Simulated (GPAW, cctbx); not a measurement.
# Bonding in TaSi2 as X-rays see it

Aim: compute the bonding part of the density of TaSi2, find which reflections carry it, and see how it biases an ordinary refinement.

The start was typed in with rough parameters and relaxed. All numbers below are calculated.

## 1. Find the equilibrium geometry

The density hangs on the geometry, so cell and atoms are relaxed first, with the symmetry held. The cutoff is set higher than for the density because stress converges slowly with plane waves.

Settings: GPAW 26.7.0, PBE, 570 eV, 6×6×4 k-points (along the axes of the calculation cell), Fermi–Dirac width 0.1 eV, BFGS to 0.03 eV/Å.

```text
cell
1.0
     4.800000000    0.000000000    0.000000000
    -2.400000000    4.156921938    0.000000000
     0.000000000    0.000000000    6.600000000
Ta Si
3 6
Direct
0.500000000 0.000000000 0.000000000
0.000000000 0.500000000 0.666666667
0.500000000 0.500000000 0.333333333
0.160000000 0.320000000 0.000000000
0.680000000 0.840000000 0.666666667
0.160000000 0.840000000 0.333333333
0.840000000 0.680000000 0.000000000
0.320000000 0.160000000 0.666666667
0.840000000 0.160000000 0.333333333
```

```console
$ OMP_NUM_THREADS=1 mpirun -n 4 gpaw python run.py > gpaw.log
```

```text
BFGS:    0      -66.339949        0.136521
BFGS:    1      -66.340605        0.123604
BFGS:    2      -66.342853        0.030372
BFGS:    3      -66.342942        0.024704
cell  4.8054 4.8054 6.6127  90.00 90.00 120.00
volume 132.239 A^3, largest force 0.023 eV/A, largest stress 0.27 GPa
```

After 3 steps the volume has changed by +0.4 % and the energy by -0.003 eV; the largest stress left is 0.27 GPa. It took 1.9 min on 4 cores of Arm Neoverse V2 (shared host), peak memory 1.1 GiB.

Relaxed structure: P6_222 (no. 180), a = 4.8054 Å, b = 4.8054 Å, c = 6.6127 Å, α = 90.00°, β = 90.00°, γ = 120.00°.

```
atom  mult.       x       y  z
 Ta1      3     1/2       0  0
 Si1      6  0.1593  0.3186  0
```

## 2. Density and charge transfer

X-rays see the whole electron density, so the PAW density is rebuilt with its core regions. Subtracting spherical free atoms from the same code cancels the cores and leaves the deformation density Δρ, the part due to bonding.

Settings: PBE, 450 eV, 6×6×4 k-points (along the axes of the calculation cell), Fermi–Dirac width 0.1 eV; primitive cell of 9 atoms.

```console
$ OMP_NUM_THREADS=1 mpirun -n 4 gpaw python run.py > gpaw.log
```

```text
|iter:   1|       0s |  -66.295342 | +0.45 |       |
|iter:   2|       2s |  -66.457147 | -1.37 | -1.18 |
|iter:   3|       4s |  -66.605021 | -0.81 | -1.21 |
...
|iter:   9|      16s |  -66.278771c| -5.16 | -3.51 |
|iter:  10|      18s |  -66.278770c| -6.88 | -4.02c|
|iter:  11|      20s |  -66.278770c| -7.79c| -4.75c|
```

```text
grid (48, 48, 70)  electrons 303.000  moved by bonding 1.749 e
deformation density beyond 0.5 A of the nuclei: max 0.062, min -0.099 e/A^3
atom        x       y       z   Voronoi charge  moment
Ta1    0.5000  0.0000  0.0000      0.111       0.00
Ta2    0.0000  0.5000  0.6667      0.111       0.00
Ta3    0.5000  0.5000  0.3333      0.111       0.00
Si4    0.1593  0.3186  0.0000     -0.055       0.00
Si5    0.6814  0.8407  0.6667     -0.056       0.00
Si6    0.1593  0.8407  0.3333     -0.056       0.00
Si7    0.8407  0.6814  0.0000     -0.055       0.00
Si8    0.3186  0.1593  0.6667     -0.056       0.00
Si9    0.8407  0.1593  0.3333     -0.056       0.00
mean inner potential of superposed free atoms 26.229 V
total magnetic moment 0.000 muB
```

Deformation density in a plane through the shortest contact of the Si atom at the origin, in 0.01 e/Å³ (clipped at ±99); x from -1.6 to 4.2 Å, y from 2.4 down to -2.4 Å:

```text
  3   1   1   0  -4   .   .   .   1   5   0   1   .   .  -4  -5
  0   0  -1  -2  -4  -7  -7  -7   0   3   0  -3  -2  -2  -2  -3
 -6  -3  -2  -2   0   0  -2  -3  -1   1   1   0  -2  -2   0   3
 -6  -1   0  -1   1   2   1  -1  -2  -1   2   4   4   4   4   3
 -2   4   3  -3  -5  -3  -1  -1  -1  -3  -3   0   2   3   3   0
  0   4   1  -5   .  -6  -4   1   1  -4  -7   .  -5  -2   1  -1
  0   1  -3   .   .   .  -3   4   4  -3   .   .   .  -3   1   0
 -1  -1  -4  -6   .  -6  -4   3   2  -5  -8   .  -3   1   2   1
  0   0   0   0  -2  -4  -2   0  -1  -4  -6  -2   3   5   3   0
  2   1   2   3   3   1   0  -1  -2  -2  -1   2   4   3  -1  -3
  3  -1  -3  -2   0   1   1   0  -3  -3   0   3   2  -1  -4  -4
  1  -3  -4  -4  -5  -1   3   1  -5  -8  -3   3   3  -1  -4  -4
 -2  -2   .   .  -3   0   5   2  -5   .  -4   2   4   1  -2  -2
```

Atoms in or within 0.15 Å of the plane: Si (0.0, 0.0), Si (2.6, 0.0) Å. Dots mark points within about 0.45 Å of a nucleus; large values next to them are atomic features.

Si gains most (-0.06 e) and Ta loses most (+0.11 e), as electronegativity suggests. Such charges fall far short of formal ones, since overlapping free atoms already put density on their neighbours. Along the shortest contact from the Si atom at the map's origin, Si–Si at 2.57 Å, Δρ is +0.05 e/Å³ at the midpoint: a modest build-up. At the midpoints of other shortest contacts it is +0.04 (Ta–Si, 2.62 Å) and +0.01 (Ta–Ta, 3.26 Å) e/Å³. Point values carry grid noise of about 0.01 e/Å³. The run needed 11 iterations, 29 s.

## 3. Structure factors

The Fourier components of Δρ, added to those of the free atoms, give the static X-ray structure factors; the Mott–Bethe relation turns them into the Fourier components V of the potential that fast electrons feel.

```text
static structure factors of the conventional cell: F in electrons, V (Mott-Bethe) in volts
   h  k  l      d  |F| table  |F| free   |F| DFT   change   |V| free  |V| DFT  change %
   1  0  0  4.1616    52.077    52.019    51.993   -0.026     1.482    1.497      1.1
   1  0  1  3.5222   110.561   110.463   110.515    0.051     3.754    3.732     -0.6
   1  0  2  2.5888   105.484   105.330   105.122   -0.208     3.220    3.269      1.5
   1  1  0  2.4027    79.774    79.729    79.693   -0.036     4.148    4.156      0.2
   1  1  1  2.2583   157.345   157.208   156.915   -0.293     7.870    7.922      0.7
   0  0  3  2.2042   234.636   234.402   233.619   -0.783    11.552   11.684      1.1
   2  0  0  2.0808   149.864   149.516   149.052   -0.464     4.181    4.251      1.7
   2  0  1  1.9849     4.115     4.116     3.992   -0.124     0.329    0.346      5.2
   1  0  3  1.9479    46.164    46.041    45.933   -0.109     1.111    1.125      1.3
   1  1  2  1.9437   150.306   150.070   149.393   -0.677     6.765    6.853      1.3
   2  0  2  1.7611     3.921     3.919     3.890   -0.029     0.280    0.283      1.1
   1  1  3  1.6243    70.286    70.151    69.985   -0.166     2.772    2.787      0.5
   2  1  0  1.5729    50.809    50.702    50.736    0.034     1.487    1.484     -0.2
   1  0  4  1.5364    91.083    90.895    91.160    0.265     2.315    2.294     -0.9
```

The largest X-ray change is -0.78 e on 003, 0.3 % of |F|. For electrons V goes as (Z − F)/g², so a change of F counts against Z − F, which is small at low angle and wherever the atoms' terms cancel: |V| of 201 moves by +5.2 % (0.33 to 0.35 V) against -3.0 % in |F|. The last three rows still change by up to 0.27 e; the table stops while the angles are still low. The tabulated Hartree–Fock atoms differ from the free DFT atoms by up to 0.35 e, so the choice of reference atom matters too.

## 4. Which functional?

The same geometry is run with other functionals, to see whether the bonding signal is larger than the spread between approximations. Free atoms are LDA for LDA and PBE otherwise; meta-GGAs and hybrids keep PBE cores. Any other changed setting is in the row's label.

```csv
run,ΔF 003 (e),ΔF 112 (e),ΔF 200 (e),q(Si) (e),moved (e),time
PBE,-0.783,-0.677,-0.464,-0.056,1.749,29 s
LDA,-0.748,-0.671,-0.463,-0.050,1.685,27 s
RPBE,-0.819,-0.692,-0.443,-0.058,1.810,29 s
r2SCAN,-0.841,-0.729,-0.424,-0.056,1.894,68 s
PBE 300 eV,-0.788,-0.679,-0.468,-0.050,1.736,16 s
PBE 650 eV,-0.782,-0.679,-0.464,-0.055,1.755,50 s
PBE 2×2×2,-0.632,-0.689,-0.437,-0.044,1.722,10 s
PBE 150 eV (unsound),-0.798,-0.675,-0.472,-0.050,1.835,8.3 s
```

At the base's settings ΔF(003) spans -0.841 to -0.748 e, a spread of 12 % of the PBE value; over the three listed reflections the spread is at most 12 %, so sign and size hold across the functionals. The run marked unsound (cutoff far too low) misses ΔF(003) by 0.015 e. Times are from shared hosts.

## 5. What a spherical-atom refinement makes of it

Routine crystallography fits spherical atoms. To see the bias, intensities are simulated from tabulated atoms plus the DFT change ΔF, so that bonding alone can misfit (8590 reflections of the full sphere, merged to the counts below, to 0.4 Å, 1 % proportional noise plus counting noise, assumed isotropic U as listed, Δρ smeared by the mean U) and refined with cctbx over different ranges.

| range | data | R1 | GooF | U Ta1 (true 0.0045) | U Si1 (true 0.0081) | largest shift (Å) | Δρ max, min (e/Å³) |
| --- | --- | --- | --- | --- | --- | --- | --- |
| all data | 728 | 0.0034 | 0.91 | 0.0045 | 0.0081 | 0.0002 | 0.36, -0.35 |
| low resolution, d > 0.84 | 80 | 0.0021 | 0.93 | 0.0045 | 0.0081 | 0.0002 | 0.10, -0.13 |
| high order, d < 0.75 | 616 | 0.0039 | 0.91 | 0.0045 | 0.0081 | 0.0005 | 0.31, -0.30 |
| occupancies free, d > 0.7 | 141 | 0.0022 | 0.88 | 0.0045 | 0.0078 | 0.0002 | 0.23, -0.19 |

With all data GooF is 0.91, so at this noise the bonding hardly shows; the top residual peak, near noise level, lies 0.77 Å from Si and 1.91 Å from Si. No U is off by more than 3 s.u. at low resolution. With Ta1 held at 1 and the scale free, the other occupancies refine to Si1 0.994(0.003), within three s.u. of full.

## 6. Answer

Bonding moves 1.75 e in the primitive cell of TaSi2 and changes the structure factors of the conventional cell in the table above by at most 0.78 e (003, 0.3 %), and among reflections above 2 % of the strongest by up to 0.5 % (112). The shortest bond, Si–Si, has Δρ = +0.05 e/Å³ at its midpoint. At the base's settings ΔF(003) spans -0.841 to -0.748 e, a spread of 12 % of the PBE value; over the three listed reflections the spread is at most 12 %, so sign and size hold across the functionals. With all data GooF is 0.91, so at this noise the bonding hardly shows. Limits: static density, frozen cores, no spin–orbit coupling.

[Outputs are excerpts: Python notices, other lines and further rows are left out; steps that failed or that the build refused (PBEsol, TPSS) are not shown.]

[Logs are printed without paths, hosts, clocks, repeated set-up lines and the standing remarks that a program may print on its own settings, such as how far it seeks lower states.]
